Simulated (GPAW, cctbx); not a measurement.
## By hand: from a DFT structure factor to an extinction distance in NiS

NiS, P6_3/mmc (no. 194), a = 3.4672 Å, b = 3.4672 Å, c = 5.1830 Å, α = 90.00°, β = 90.00°, γ = 120.00°.

| atom | mult. | x | y | z |
| --- | --- | --- | --- | --- |
| Ni1 | 2 | 0 | 0 | 0 |
| S1 | 2 | 1/3 | 2/3 | 1/4 |

The structure was built from the NiAs structure type, with a starting volume within about 10 % of a database entry's, and then relaxed; it need not be the stable form.

A DFT run (GPAW, PBE, 450 eV, 6×6×4 k-points (along the axes of the calculation cell), Fermi–Dirac width 0.05 eV, spin-polarised) gives the static X-ray structure factor of 002 as 22.257 e for the conventional cell; superposed free atoms give 22.022 e. **Problem.** Find the Fourier component V of the crystal potential and the two-beam extinction distance at 80 kV in both cases.

### 1. Geometry

The cell volume is Ω = 53.96 Å³ and d(002) = 2.5915 Å, so g = 1/d = 0.3859 Å⁻¹.

### 2. The nuclei

Electrons feel nuclei as well as electrons, so the nuclear charges are summed with the same phases.

Phase sums Σ exp(2πi h·x), turned so that the total is real and positive: Ni +2.000, S -2.000. Then F_Z = 28 × (+2.000) + 16 × (-2.000) = 24.00 e. The electron term has the same sign for this reflection.

### 3. Mott–Bethe

Poisson's equation, term by term, gives V = (e/4πε₀)(F_Z − F)/(πΩg²), with e/4πε₀ = 14.3996 V Å.

The prefactor is 14.3996 × 2.5915²/(π × 53.96) = 0.57047 V per electron. Free atoms: (24.00 − 22.022) × 0.57047 = 1.128 V. Crystal: (24.00 − 22.257) × 0.57047 = 0.994 V. F changes by +1.07 % and V by -11.9 %: the same 0.24 e is measured against F_Z − F = 2.0 e in place of F = 22.0 e.

### 4. Extinction distance

In the two-beam case ξ = 1/(λU) with U = 2γm₀eV/h², that is ξ = 150.41 V Å²/(γλV).

At 80 kV, λ = 0.04176 Å and γ = 1.1566. Free atoms: ξ = 2760 Å. Crystal: ξ = 3132 Å. The thickness fringes go as sin²(πt/ξ), so the two patterns slip by a quarter of a period when t|1/ξ₁ − 1/ξ₀| = 1/4, at t ≈ 581 nm. Thermal motion, absorption and many-beam coupling, left out here, change a real pattern.

### 5. Answer

V(002) is 0.99 V against 1.13 V, and ξ is 3132 against 2760 Å. Limits: static atoms, two beams; no Hubbard U on Ni.

Measured cost of the runs behind these results (NiS), on shared hosts:

| program | run | level | atoms | k-mesh | cutoff | hardware | wall time |
| --- | --- | --- | --- | --- | --- | --- | --- |
| GPAW | relaxation | PBE, spin-polarised | 4 | 5×5×3 | 570 eV | 4 MPI ranks of Arm Neoverse N1 | 1.7 min |
| GPAW | SCF and density | PBE, spin-polarised | 4 | 6×6×4 | 450 eV | 4 MPI ranks of Arm Neoverse N1 | 36 s |
| cctbx | structure factors | – | – | – | – | 1 thread of Arm Neoverse N1 | 0.43 s |

Each time is that of one step. Some steps read the files of earlier runs, which need not all be listed here.
